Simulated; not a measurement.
Entries from a set of simulations; values are calculated unless marked as measured.

## MoSeS (2H monolayer (Janus)): band gap by G0W0 on HSE06

The cell holds 3 atoms: 1 Mo, 1 S and 1 Se. Cell: a = 3.252 Å, b = 3.252 Å, c = 29.700 Å, α = 90.0°, β = 90.0°, γ = 120.0°. Vacuum lies along c.

```yaml
method: G0W0 on HSE06, plane waves, PAW (and 1 further level or step)
program: unnamed code
settings_of_one_run: cutoff 420 eV, 9×9×1 k-mesh, default PAW, empty bands 331, screening cutoff 66 eV, screening contour deformation, QP bands (v2, c2), PAW set soft 2
cost: 2 runs, 2.1 min in all on 1 × NVIDIA H100 80GB HBM3 (shared by 6 runs) with 3 threads of AMD EPYC 7R13 (Zen 3), shared host (the runs of this entry)
notes: In doubt: masses and optical values from hybrid runs of this build are listed as unsure (in some of the runs), which bears on the screening that GW takes from such a start. Values taken over the cell’s volume include its vacuum. The structure was relaxed with PBE. Limits: coarse mesh for a sheet; no spin-orbit coupling. The differences hold parts that these runs do not separate: finite bands, cutoffs and mesh, points of the zone that were not corrected, the start of G0W0, spin-orbit coupling missing from it, static nuclei, no electron-hole attraction, a cell that is not a measured one, and what each experiment reads as the gap. How much each gives is not known from the steps shown.
hse06_gap_over_mesh_and_listed_points: 2.014 eV, direct, at k = (0.333, 0.333, 0.000)
g0w0_hse06_gap_over_10_of_12_irreducible_mesh_points: 2.469 eV, direct, at k = (0.333, 0.333, 0.000)
gw_settings: 9×9×1 mesh, 331 empty bands, screening to 66 eV
known_limits: finite bands, screening cutoff and k mesh; no spin-orbit coupling in G0W0
```

Over 10 of 12 irreducible mesh points the G0W0 gap is 2.469 eV, direct, at k = (0.333, 0.333, 0.000). The HSE06 gap of this run on the mesh is 2.008 eV. The two states that bound the G0W0 gap lie that far apart at the start, so the correction of the gap is 2.469 − 2.008 = +0.461 eV. The valence state moves by −5.860 − (−6.071) = +0.211 eV and the conduction state by −3.392 − (−4.062) = +0.670 eV, on the run's own scale; how far single levels stand from their limit in bands is not shown.

[Paths, hosts, dates, memory and timing lines, banners, echoed tables and standing remarks are left out of the program output.]

[Logs are printed without paths, hosts, clocks, repeated set-up lines and the standing remarks that a program may print on its own settings, such as how far it seeks lower states.]

[Runs of the session that timed out or met a known fault of the program may be left out.]

[Cells called generated may have been cut or substituted from an entry of the Crystallography Open Database or the Materials Project.]

[Hosts, paths, dates, database ids (printed as entryN), source tags and the programs' standing remarks are cut or masked in the printed files.]
